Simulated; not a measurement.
# Dipole repulsion and the weakening of the Cs bond on Ni(111) between 1/9 and 1/4 monolayer

Caesium lowers the work function of a metal, which is useful in electron emitters, but a denser layer is held less firmly and evaporates more easily. Each adatom carries a dipole with its positive end outwards, and parallel dipoles repel. The question is how much of the weakening between 1/9 and 1/4 monolayer (ML) on Ni(111) this repulsion explains, when the dipoles are read from the work function. The first attempt below contains an error in one of the energies, which is found and corrected further on.

## From work function to repulsion

A sheet of n dipoles μ an area shifts the work function by the Helmholtz relation

Δφ = −e n μ/ε₀

Here μ is the adatom's charge q times its height d above the image plane. Two adatoms a distance r apart repel directly, and each is attracted by the other's image:

w(r) = (q²/4πε₀) [1/r − 1/√(r² + 4d²)] ≈ 2μ²/(4πε₀r³)

The last form needs r large beside d. Summed over a triangular net, with each pair shared between two adatoms, it gives μ²K an adatom, where

K = S n^(3/2)/(4πε₀)

The dipole also shrinks in the field of its neighbours. For a linear polarisability α and a lone dipole μ₀, the energy to be minimised is

(μ − μ₀)²/2α + μ²K

The minimum lies at μ = μ₀/(1 + 2αK), so 1/μ is linear in n^(3/2), as Topping's formula says. The energy there is

U = μ μ₀ K

| quantity | symbol | value | unit | origin |
| --- | --- | --- | --- | --- |
| area of the 1×1 cell | A_1 | 5.365 | Å² | from the measured lattice constant |
| work function of the clean face | φ_0 | 5.072 | eV | computed [1] |
| work function at 1/9 ML | φ_1 | 1.634 | eV | computed [1] |
| work function at 1/4 ML | φ_2 | 1.796 | eV | computed [1] |
| lattice sum Σ 1/r³ over a triangular net, in units of n^(3/2) | S | 8.893 | – | pure number |
| total energy of the clean slab, 1×1 cell | E_clean | −23357.5774 | eV | computed [1] |
| total energy of the cell of 9 surface atoms with one Cs | E_1 | −2.15890607×10⁵ | eV | computed [1] |
| total energy of the cell of 4 surface atoms with one Cs | E_2 | −99102.241 | eV | computed [1] |

[1] Computed: unnamed code, plane-wave DFT, PBE, built-in PAW.

Constants: e^2/4πε_0 = 14.4 eV Å.

The energies and work functions are computed, by density-functional theory with the PBE functional.

## The dipoles

With μ in e Å, the Helmholtz relation reads μ = (φ₀ − φ)/(4π × 14.4 eV Å × n).

At 1/9 ML:

n₁ = 1/(9 × 5.365 Å²) = 0.02071 Å⁻²

μ₁ = (5.072 − 1.634)/(4π × 14.4 × 0.02071) = 3.438/3.748 = 0.917 e Å

At 1/4 ML:

n₂ = 1/(4 × 5.365 Å²) = 0.04660 Å⁻²

μ₂ = (5.072 − 1.796)/(4π × 14.4 × 0.04660) = 3.276/8.433 = 0.388 e Å

The straight line of 1/μ against n^(3/2) through these two points, continued to n = 0, gives the lone dipole:

μ₀ = (n₂^(3/2) − n₁^(3/2)) / (n₂^(3/2)/μ₁ − n₁^(3/2)/μ₂)

μ₀ = 0.007079/(0.01097 − 0.007681) = 2.15 e Å

## The repulsion at 1/9 monolayer

An adatom interacts with every other adatom of the net, and each pair energy carries a factor 2. Summing over all the neighbours with that factor gives

U₁ = 2 × 14.4 × 8.893 × 0.917 × 2.15 × 0.02071^(3/2) = 1.50 eV

An energy an adatom, added over all adatoms, must return the energy of the layer. The smallest layer that can test this has two adatoms with fixed dipoles. It contains one pair, of energy 2μ²/(4πε₀r³). The rule just used charges that full amount to each adatom and so finds 4μ²/(4πε₀r³), twice too much.

The fault is that every pair was counted once from each end. Sharing the pair energy between its two adatoms cancels the factor 2, as K already provides. Depolarisation replaces μ² by μμ₀ but leaves this counting unchanged. The correct value is

U₁ = 14.4 × 8.893 × 0.917 × 2.15 × 0.02071^(3/2) = 0.752 eV

## The change between the coverages

The same expression at 1/4 ML gives

U₂ = 14.4 × 8.893 × 0.388 × 2.15 × 0.04660^(3/2) = 1.07 eV

The predicted weakening is therefore

ΔU = 1.07 − 0.752 = 0.318 eV

The total energies give the change of adsorption energy directly. The free Cs atom cancels between the two coverages, and nine clean cells less four leave five:

ΔE_ad = E₂ − E₁ + 5E_clean

ΔE_ad = −99102.241 + 215890.607 − 5 × 23357.5774 = 0.479 eV

The positive sign means a weaker bond at the higher coverage.

| quantity | estimate | reference | unit | estimate less reference |
| --- | --- | --- | --- | --- |
| change of adsorption energy | 0.318 | 0.479 (a) | eV | −0.161 |

(a) Full calculation: the total energies in the data.

## What the dipoles explain

The dipole model gives about two thirds of the computed weakening and falls short by 0.161 eV. The reference comes from a thin slab, with numerical noise of some hundredths of an eV, too little to account for the gap. Since the work functions and the total energies come from the same calculations, the comparison tests the dipole picture and not the accuracy of PBE for real caesium layers.

The doubtful extrapolation to μ₀ matters less than it seems. At the minimum, a small change of μ costs no energy to first order, so a change dK raises the energy by μ²dK. Integrating with μ = μ₀/(1 + 2αK) gives

ΔU = ∫ μ² dK = μ₁μ₂(K₂ − K₁)

The lone dipole has dropped out. It affects U₁ and U₂ separately, but not their difference.

The point-dipole form is strained at 1/4 ML, where neighbours are roughly 5 Å apart. A Cs atom gives up at most about one electron, so a lone dipole of 2.15 e Å implies a height of roughly 2 Å or more. With that height, the full expression for w(r) lies about a third below its long-distance form at 5 Å, and about a sixth below it at the 7.5 Å spacing of the thinner layer. This correction lowers K₂ more than K₁ and so reduces ΔU. It widens the gap, and the share of two thirds is flattered by the point-dipole form.

The assumption of a constant polarisability can act the other way. The integral needs the dipole at all coverages between the two, whereas only its end values are known. If μ falls steadily, ΔU lies between μ₂²(K₂ − K₁) and μ₁²(K₂ − K₁), that is, between roughly 0.1 and 0.8 eV. A dipole that stays large for longer before it collapses could therefore close the gap. Direct overlap of neighbouring Cs atoms is also left out of the model, and these data do not settle whether it would strengthen or weaken the bond.

Dipole repulsion is thus large enough to be the main cause of the weakening, and the simple model puts its share at about two thirds. The end values alone do not fix that share closely.

## The limiting input

The work functions themselves are not the weak point. ΔU is proportional to (φ₀ − φ₁)(φ₀ − φ₂), so an error of 0.1 eV in φ₀, which enters both factors, moves it by about 6 %, or 0.02 eV. The limiting input is the dipole between the two coverages, and ΔU grows as its mean square. A dipole larger by a little over a fifth throughout the interval would raise the estimate to the reference. A calculation at 1/7 ML, which also forms a triangular net, would test this.

Measured cost of this study's runs, whether or not they are used above (PBE, spin-polarised, cutoff 420 eV), all on 4 threads of Arm Neoverse V1, shared host:

| run | formula | atoms | k-mesh | wall time |
| --- | --- | --- | --- | --- |
| relaxation of atoms | Ni | 4 | 12×12×1 | 34 s |
| relaxation of atoms | CsNi36 | 37 | 4×4×1 | 41 min |
| relaxation of atoms and DOS | CsNi16 | 17 | 6×6×1 | 8.9 min |
